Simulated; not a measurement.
# 2H-TaOS bilayer (2H stacking) in a perpendicular field, part 3 of 3

Wanted: the out-of-plane response of the 2H-TaOS bilayer (2H stacking). A positive field points along +c.

Plane-wave DFT, r2SCAN-D4, built-in PAW.

So far. Step 7 (Single point, field 0.25 V/Å): The dipole is 0.112 e·Å, 0.116 e·Å from its value without field.

### 8. Atoms held, field -0.25 V/Å

input.yaml reads:

```yaml
crystal:
  lattice:
    - [3.1326718186, 0.0, 0.0]
    - [-1.5663359093, 2.7129733766, 0.0]
    - [0.0, 0.0, 26.3629695551]
  atoms:
    - { symbol: S, position: [0.3333333333, 0.6666666667, 0.341387945], spin: 0.01 }
    - { symbol: Ta, position: [0.0, 0.0, 0.4042539617], spin: 0.23 }
    - { symbol: O, position: [0.3333333333, 0.6666666667, 0.4445173259], spin: 0.09 }
    - { symbol: S, position: [0.0, 0.0, 0.5554113816], spin: 0.01 }
    - { symbol: Ta, position: [0.3333333333, 0.6666666667, 0.6182107089], spin: 0.23 }
    - { symbol: O, position: [0.0, 0.0, 0.658612055], spin: 0.09 }
magnetization:
  spin_polarized: true
kpoints:
  mp_grid: { grid: [18, 18, 1] }
  band_path:
    path: [[0, 0, 0], [0.5, 0, 0], [0.33333333, 0.33333333, 0], [0, 0, 0]]
    npoints: 16
hamiltonian:
  xc: r2scan
  dispersion: d4
scf:
  occupations: { method: fermi_dirac, width: 0.05 }
  convergence: { dr2_threshold: 1.0e-10 }
efield:
  axis: 3
  dipole_correction: true
  ramp_position: 0.9378
  ramp_width: 0.1096
  amplitude: -0.25
output:
  dos: { projected: true, e_range: [-6, 5] }
  bader: true
  write_potential: true
  write_density: true
  volumetric_format: npy
  elf: true
```

Launch:

```
> dft run input.yaml --threads 4 --pin off --max-ram 12288MiB --backend cpu --events-out ev --progress --plain --runs-dir out
```

Numbers of over 12 decimals in the logs are rounded to 6 here.

What it wrote:

```text
[...]
Crystal: 6 atoms, lattice volume = 224.055 Å³
Basis set: ecut = 500 eV, 5689 PW (Γ), exchange–correlation on 96×96×800 points (64 copies of the dense FFT grid, shifted against one another)
Bands: 32, of which v1, the nominal top of the filled ones, is band 25 counted from 1 (24 counted from 0)
Symmetry: 6 space group operations
[...]
--- Bader charges: 6 sites ---
  site symbol  charge [e]  shift [e]    m [muB]
     0      S     -0.8518     0.0029     0.0632
     1     Ta      2.0920     0.0017     0.5666
     2      O     -1.2337     0.0012     0.1414
     3      S     -0.8567     0.0029     0.0643
     4     Ta      2.0857     0.0018     0.5506
     5      O     -1.2356     0.0012     0.1362
  estimated error of the sums over rays = 4.4e-4 e
[key lines of the parts left out:]
SCF converged after 38 iterations
Magnetization: 1.5222 μB (25.7611 up, 24.2389 down)
Free energy (F): -22843.343833 eV
Fermi energy:    1.252901 eV
Dipole field:    D = -0.096208 V/Å  (p = -0.119125 e·Å, saw-weighted, corrected)
```

Run time: 79 s. Hardware: 4 threads of Intel Xeon Platinum 8488C (Sapphire Rapids), shared host; peak memory 1.5 GiB.

The dipole is -0.119 e·Å, -0.116 e·Å from its value without field.

### 9. Response, atoms held

This step: plane-wave DFT, r2SCAN-D4, built-in PAW; response to a field along the normal, atoms held.

The dipoles give the slope, and the difference of two potentials shows where the field is screened.

Numbers from this step:

| Property | Result |
| --- | --- |
| equivalent conductor thickness p/(ε₀AE) | 9.860 Å |
| distance between the outer atoms | 8.363 Å |

Dipole of the cell against applied field:

| applied field (V/Å) | dipole of the cell (e·Å) |
| --- | --- |
| -0.250 | -0.119 |
| -0.030 | -0.0173 |
| 0.000 | -0.00336 |
| 0.030 | 0.0105 |
| 0.150 | 0.0661 |
| 0.250 | 0.112 |

The total moment stays at 1.52 μB for applied field from -0.25 to 0.25 V/Å.

Local field over the applied field, running mean. From the potentials at -0.03 and 0.03 V/Å; running mean over 2.5 Å. The local field over applied field by z:

z (Å), local field over applied field and a bar from the least value:
```
      4.5      0.999 ##############################
      5.0      0.998 ##############################
      5.5      0.993 ##############################
      6.0      0.977 #############################
      6.5      0.933 ############################
      7.0      0.835 #########################
      7.5      0.684 #####################
      8.0      0.510 ################
      8.5      0.331 ##########
      9.0      0.188 ######
      9.5      0.101 ####
     10.0      0.048 ##
     10.5      0.025 #
     11.0      0.018 #
     11.5      0.000 #
     12.0     -0.020 
     12.5     -0.019 
     13.0     -0.023 
     13.5     -0.024 
     14.0     -0.025 
     14.5     -0.025 
     15.0     -0.017 
     15.5      0.007 #
     16.0      0.039 ##
     16.5      0.104 ####
     17.0      0.218 #######
     17.5      0.378 ############
     18.0      0.547 #################
     18.5      0.716 ######################
     19.0      0.856 ##########################
     19.5      0.947 ############################
     20.0      0.984 ##############################
     20.5      0.996 ##############################
     21.0      0.999 ##############################
     21.5      1.000 ##############################
     22.0      1.000 ##############################
```

The induced electron density oscillates, so the rows of the table below give means over windows of 1 Å about each position, cut where the curve ends. Its maxima inside the range that stand out by 2 % of the span (Å: e/Å³ per V/Å): 8.0: 0.00364, 9.1: 0.00131, 10.7: 0.00207, 11.9: 2.8e-4, 15.0: 2.1e-4, 16.7: 2.4e-4, 17.4: -0.00172. Its minima: 8.8: 0.00105, 10.0: -0.00115, 11.2: -6.4e-4, 14.5: -8.2e-5, 16.2: -0.00132, 17.3: -0.00206, 18.1: -0.00364.

Electrons, planar mean, per unit field. Induced electron density against z; means over each step:

| z (Å) | induced electron density (e/Å³ per V/Å) |
| --- | --- |
| 5 | 8.8e-6 |
| 6 | 1.2e-4 |
| 7 | 0.00106 |
| 8 | 0.00307 |
| 9 | 0.00120 |
| 10 | -3.9e-4 |
| 11 | 4.8e-4 |
| 12 | 1.2e-4 |
| 13 | 5.2e-6 |
| 14 | -2.0e-5 |
| 15 | 4.1e-5 |
| 16 | -7.4e-4 |
| 17 | -0.00103 |
| 18 | -0.00293 |
| 19 | -9.1e-4 |
| 20 | -7.6e-5 |
| 21 | -4.9e-6 |
| 22 | -3.5e-7 |

By hand: between -0.03 and 0.03 V/Å the dipole changes by 0.02779 e·Å, a slope of 0.4631 e·Å²/V. A perfect conductor of thickness t has p = ε₀AEt, so t = 180.95 × 0.4631 / 8.499 = 9.86 Å (e/ε₀ = 180.95 V·Å, A in Å²).

The induced dipole is that of a conductor 9.86 Å thick.

### 10. Varying the input: scf.n_extra_bands = 32 and accuracy = "high"

This step: plane-wave DFT, r2SCAN-D4, built-in PAW.

A run with a changed input: it repeats the earlier run at 0.03 V/Å with scf.n_extra_bands to 32 and accuracy to high.

Changes to input.yaml since step 8:

```diff
@@ -25,2 +25,3 @@
   convergence: { dr2_threshold: 1.0e-10 }
+  n_extra_bands: 32
 efield:
@@ -28,8 +29,6 @@
   dipole_correction: true
-  ramp_position: 0.9378
-  ramp_width: 0.1096
-  amplitude: -0.25
+  ramp_position: 0.97
+  ramp_width: 0.06
+  amplitude: 0.03
 output:
-  dos: { projected: true, e_range: [-6, 5] }
-  bader: true
   write_potential: true
@@ -37,2 +36,2 @@
   volumetric_format: npy
-  elf: true
+accuracy: high
```

What it wrote:

```text
[...]
Crystal: 6 atoms, lattice volume = 224.055 Å³
Basis set: ecut = 500 eV, 5689 PW (Γ), exchange–correlation on 108×108×900 points (64 copies of the dense FFT grid, shifted against one another)
Bands: 57, of which v1, the nominal top of the filled ones, is band 25 counted from 1 (24 counted from 0)
Symmetry: 6 space group operations
k-points: 37 of 324 (time reversal used)
[...]
Starting moments: Σ|m| = 0.66 μB on 6 of 6 sites
[...]
SCF iter   1: F=—  HF=-22837.023968 eV  |F-HF|=—  |Δ(HF+E_count)|=         —  Δρ=1.98e-2 (↑1.83e-2 ↓1.98e-2)  dr2=3.93e0  dr2_τ=7.95e-2  dr2_m=7.24e-3  M=0.506 μB ∫|m|=0.513 μB  β_m=1.00  ethr=3.10e-3  p=0.000 e·Å  D=7.84e-8 V/Å  ΔV_dip=-0.00 eV  dr2_dipole=4.76e-2  V_vac-E_F(+/−)=6.66/5.94 eV  ⟨swp⟩=8.4  Hψ=25599  notcnv=0  defer=823
[...]
SCF iter  39: F=-22843.328628 eV  HF=-22843.328628 eV  |F-HF|=3.27e-11  |Δ(HF+E_count)|=  2.91e-11  Δρ=1.65e-8 (↑6.05e-9 ↓1.65e-8)  dr2=2.15e-11  dr2_τ=3.28e-14  dr2_m=1.23e-13  M=1.523 μB ∫|m|=1.577 μB  ethr=1.00e-12  p=0.011 e·Å  D=8.50e-3 V/Å  ΔV_dip=-0.22 eV  dr2_dipole=7.80e-12  V_vac-E_F(+/−)=5.95/5.45 eV  ⟨swp⟩=5.1  Hψ=15966  notcnv=0
SCF 1 converged in 39 iterations: F = -22843.328628 eV  dr2 = 2.15e-11
[...]
SCF converged after 39 iterations
an eigenvalue changed by more than its tolerance at an iteration that met the thresholds in force, so the SCF went on 2 times, its first undamped step at iteration 37: the last check found none over its tolerance
Magnetization: 1.5228 μB (25.7614 up, 24.2386 down)
Absolute magnetization: 1.5768 μB (∫|ρ↑−ρ↓|, with the PAW one-centre terms)
[...]
Per-site moments (μB) at R_I (Å): [(0.00819625, 1.011926), (0.235103, 0.865062), (0.090041, 0.865062), (0.00973423, 1.011437), (0.237397, 0.865822), (0.090103, 0.865822)]
Free energy (F): -22843.328628 eV
[...]
Internal energy: -22843.306016 eV  (E = F + TS)
E sigma→0 (E₀):  -22843.317322 eV
Entropy (-TS):   -0.022613 eV (-3.769 meV/atom)
Fermi energy:    1.250763 eV
Dipole field:    D = 0.008508 V/Å  (p = 0.010534 e·Å, saw-weighted, corrected)
Work function:   not extracted (applied field tilts the vacuum); planar V_es + V_field profile in the machine report
[...]
--- Band table (eV; the first three rows and the last of 74) ---
  k-point 0 ↑: bands = [... 21 lower, -0.5691, -0.5432, -0.5432, 1.8709, 2.2087, 4.5483, 4.5483, 4.6100, ... 28 higher]
  k-point 1 ↑: bands = [... 21 lower, -0.7020, -0.6139, -0.5878, 1.8537, 2.1151, 4.4351, 4.4947, 4.4968, ... 28 higher]
  k-point 2 ↑: bands = [... 21 lower, -1.0313, -0.7269, -0.7010, 1.7167, 1.8148, 4.2688, 4.3563, 4.4215, ... 28 higher]
  k-point 36 ↓: bands = [... 21 lower, -2.7425, -1.3237, -1.3202, 1.6564, 1.6640, 4.0432, 4.0670, 5.5509, ... 28 higher]
```

It took 1.9 min on 4 threads; peak memory 2.2 GiB.

Numbers from this step:

```
energy at zero smearing : -22843.3173 eV
total moment            : 1.523 μB
site moments            : 0.008196, 0.2351, 0.09004, 0.009734, 0.2374, 0.09010 μB
dipole along the normal : 0.01053 e·Å
```

Deep bands are left out, so band numbers here count from the lowest band kept and differ from the log's. The electronic bands at the labelled points (eV, zero at the Fermi level; # counts the bands kept):

| point | up #11 | up #12 | up #13 | up #14 | down #11 | down #12 | down #13 | down #14 |
| --- | --- | --- | --- | --- | --- | --- | --- | --- |
| Γ | -1.79 | -1.79 | 0.62 | 0.96 | -1.58 | -1.58 | 1.62 | 1.89 |
| halfway | -2.24 | -2.23 | -0.61 | -0.50 | -2.09 | -2.08 | 0.34 | 0.45 |
| M | -2.20 | -2.17 | -1.08 | -0.95 | -2.13 | -2.09 | -0.05 | 0.09 |
| halfway | -2.58 | -2.56 | -0.77 | -0.72 | -2.48 | -2.45 | 0.24 | 0.30 |
| K | -2.67 | -2.66 | -0.70 | -0.68 | -2.57 | -2.57 | 0.41 | 0.41 |
| halfway | -2.34 | -2.18 | -0.74 | -0.67 | -2.21 | -2.07 | 0.22 | 0.29 |
| Γ | -1.79 | -1.79 | 0.62 | 0.96 | -1.58 | -1.58 | 1.62 | 1.89 |

| quantity | this run | earlier run | difference |
| --- | --- | --- | --- |
| dipole along the normal (e·Å) | 0.01053 | 0.01052 | 1.0e-5 |
| total moment (μB) | 1.523 | 1.523 | -4.8e-7 |

Nothing in the table moves by 0.01 in its unit (for the dipole 0.5 % and 5e-5 e·Å). The run took 39 SCF cycles against 35.

Of the bands kept, 3 cross the Fermi level on this path, both spins counted.

### 11. The same run with other settings: basis.xc_grid = 1

Another changed input: it repeats the earlier run at 0.03 V/Å with basis.xc_grid to 1.

Changes to input.yaml since step 10:

```diff
@@ -25,3 +25,2 @@
   convergence: { dr2_threshold: 1.0e-10 }
-  n_extra_bands: 32
 efield:
@@ -36,2 +35,3 @@
   volumetric_format: npy
-accuracy: high
+basis:
+  xc_grid: 1
```

What it wrote:

```text
[...]
Crystal: 6 atoms, lattice volume = 224.055 Å³
Basis set: ecut = 500 eV, 5689 PW (Γ)
Bands: 32, of which v1, the nominal top of the filled ones, is band 25 counted from 1 (24 counted from 0)
Symmetry: 6 space group operations
k-points: 37 of 324 (time reversal used)
[...]
Starting moments: Σ|m| = 0.66 μB on 6 of 6 sites
[...]
SCF iter   1: F=—  HF=-22834.308555 eV  |F-HF|=—  |Δ(HF+E_count)|=         —  Δρ=2.44e-2 (↑2.35e-2 ↓2.44e-2)  dr2=6.02e0  dr2_τ=1.26e-1  dr2_m=5.59e-3  M=0.533 μB ∫|m|=0.537 μB  β_m=1.00  ethr=3.10e-3  p=0.000 e·Å  D=5.06e-7 V/Å  ΔV_dip=-0.00 eV  dr2_dipole=7.80e-2  V_vac-E_F(+/−)=6.52/5.80 eV  ⟨swp⟩=9.2  Hψ=13019  notcnv=0
[...]
SCF iter  36: F=-22843.328587 eV  HF=-22843.328587 eV  |F-HF|=5.77e-9  |Δ(HF+E_count)|=  6.84e-10  Δρ=3.13e-8 (↑3.13e-8 ↓3.06e-8)  dr2=4.40e-11  dr2_τ=1.65e-13  dr2_m=6.68e-13  M=1.523 μB ∫|m|=1.577 μB  ethr=1.00e-12  p=0.011 e·Å  D=8.49e-3 V/Å  ΔV_dip=-0.22 eV  dr2_dipole=1.66e-11  V_vac-E_F(+/−)=5.95/5.44 eV  ⟨swp⟩=10.8  Hψ=10110  notcnv=0
SCF 1 converged in 36 iterations: F = -22843.328587 eV  dr2 = 4.40e-11
[...]
SCF converged after 36 iterations
Magnetization: 1.5229 μB (25.7615 up, 24.2385 down)
Absolute magnetization: 1.5769 μB (∫|ρ↑−ρ↓|, with the PAW one-centre terms)
[...]
Per-site moments (μB) at R_I (Å): [(0.00824059, 1.011926), (0.235156, 0.865062), (0.089972, 0.865062), (0.00979283, 1.011437), (0.237435, 0.865822), (0.090025, 0.865822)]
Free energy (F): -22843.328587 eV
[...]
Internal energy: -22843.305984 eV  (E = F + TS)
E sigma→0 (E₀):  -22843.317286 eV
Entropy (-TS):   -0.022602 eV (-3.767 meV/atom)
Fermi energy:    1.251001 eV
Dipole field:    D = 0.008490 V/Å  (p = 0.010513 e·Å, saw-weighted, corrected)
Work function:   not extracted (applied field tilts the vacuum); planar V_es + V_field profile in the machine report
[...]
--- Band table (eV; the first three rows and the last of 74) ---
  k-point 0 ↑: bands = [... 21 lower, -0.5696, -0.5435, -0.5435, 1.8707, 2.2087, 4.5480, 4.5480, 4.6097, ... 3 higher]
  k-point 1 ↑: bands = [... 21 lower, -0.7023, -0.6145, -0.5881, 1.8536, 2.1151, 4.4348, 4.4944, 4.4965, ... 3 higher]
  k-point 2 ↑: bands = [... 21 lower, -1.0314, -0.7275, -0.7012, 1.7167, 1.8149, 4.2686, 4.3560, 4.4213, ... 3 higher]
  k-point 36 ↓: bands = [... 21 lower, -2.7429, -1.3236, -1.3201, 1.6568, 1.6641, 4.0436, 4.0682, 5.5503, ... 3 higher]
```

Run time: 62 s. Hardware: 4 threads; peak memory 1.2 GiB; 4 min of CPU time.

This step gave:

| Quantity | Value |
| --- | --- |
| site moments | 0.008241, 0.2352, 0.08997, 0.009793, 0.2374, 0.09002 μB |
| dipole along the normal | 0.01051 e·Å |

Deep bands are left out, so band numbers here count from the lowest band kept and differ from the log's. Electronic bands along the path, in eV, zero at the Fermi level; # counts the bands kept:

| point | up #11 | up #12 | up #13 | up #14 | down #11 | down #12 | down #13 | down #14 |
| --- | --- | --- | --- | --- | --- | --- | --- | --- |
| Γ | -1.79 | -1.79 | 0.62 | 0.96 | -1.58 | -1.58 | 1.62 | 1.89 |
| halfway | -2.24 | -2.23 | -0.61 | -0.50 | -2.10 | -2.08 | 0.34 | 0.45 |
| M | -2.20 | -2.17 | -1.08 | -0.95 | -2.13 | -2.09 | -0.05 | 0.09 |
| halfway | -2.58 | -2.56 | -0.77 | -0.72 | -2.48 | -2.45 | 0.24 | 0.30 |
| K | -2.67 | -2.66 | -0.70 | -0.68 | -2.57 | -2.57 | 0.41 | 0.41 |
| halfway | -2.34 | -2.18 | -0.74 | -0.67 | -2.21 | -2.07 | 0.22 | 0.29 |
| Γ | -1.79 | -1.79 | 0.62 | 0.96 | -1.58 | -1.58 | 1.62 | 1.89 |

| quantity | this run | earlier run | difference |
| --- | --- | --- | --- |
| dipole along the normal (e·Å) | 0.01051 | 0.01052 | -1.1e-5 |
| total moment (μB) | 1.523 | 1.523 | 1.6e-4 |

Nothing in the table moves by 0.01 in its unit (for the dipole 0.5 % and 5e-5 e·Å). The run took 36 SCF cycles against 35.

Of the bands kept, 3 cross the Fermi level on this path, both spins counted.

### 12. What came out

```json
{"gap without field": "none", "work function, upper face": "5.73 eV", "step between the vacuum levels": "0.0716 eV", "equivalent conductor thickness, atoms held": "9.86 Å"}
```

**Reading.** The induced dipole equals that of a perfect conductor 9.86 Å thick, while the outer atoms lie 8.36 Å apart. The two faces differ: the vacuum level above lies 0.07 eV higher than the one below. There is no gap over 0.03 eV, with or without the field. For an open d or f shell that can be the fault of a semilocal functional without a Hubbard term. The magnetic order is the one reached from the typed start; other orders were not compared. Spin-orbit coupling is left out, which matters for the bands of elements this heavy.

[Logs are printed without paths, hosts, clocks, repeated set-up lines and the standing remarks that a program may print on its own settings, such as how far it seeks lower states.]

[Hosts, paths, dates, database ids (printed as entryN), source tags and the programs' standing remarks are cut or masked in the printed files.]

[Maps of the electrostatic potential energy from the program leave out the sawtooth potential of an applied field or a dipole correction, so their vacuum need not be flat; planar profiles and work functions include it.]
